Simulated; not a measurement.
```
! title: CsIn (built on the sites of a database entry of NaB): from the cell to its phonons
! method: DFT PBEsol, scalar-relativistic, plane waves, PAW
! program: unnamed code
! settings of one run: cutoff 420 eV, 8×8×8 k-mesh, 2×2×2 q-mesh, Methfessel-Paxton occupations, smearing width 0.15 eV
! cost: 5 runs, 48 s in all on 4 threads of Arm Neoverse V2, shared host (the runs of this entry)
! notes: The structure was built from a prototype and need not be the compound’s stable phase. The program’s warnings: vibrations at or below zero. With no gap, or one that is small against the smearing, the frequencies hang on the k mesh and the smearing, most of all near Kohn anomalies. Spin-orbit coupling is left out, which can matter for the heavy elements here. The starting cell was built on a prototype and not taken from a measurement, so the phase need not exist. These are harmonic frequencies at zero temperature: anharmonic shifts, linewidths and thermal expansion are left out.
! space group after relaxation (within 0.01 Å): Fm-3m
! volume per atom: 57.8 Å³
! electronic character: no gap on this mesh
! highest optical mode at the zone centre (no LO-TO term): 62.1 cm⁻¹
! lowest optical zone-centre mode: 62.1 cm⁻¹
! lowest mode on the q mesh (acoustic modes at Γ apart): -51.2 cm⁻¹
! highest frequency on the path or at a solved wavevector: 65.9 cm⁻¹
! imaginary modes on the 2×2×2 q mesh: yes
CELL_PARAMETERS angstrom
0.00000 3.86635 3.86635
3.86635 0.00000 3.86635
3.86635 3.86635 0.00000
ATOMIC_POSITIONS crystal
Cs 0.00000 0.00000 0.00000
In 0.50000 0.50000 0.50000
```

[Logs are printed without paths, hosts, clocks, repeated set-up lines and the standing remarks that a program may print on its own settings, such as how far it seeks lower states.]

[Hosts, paths, dates, database ids (printed as entryN), source tags and the programs' standing remarks are cut or masked in the printed files.]
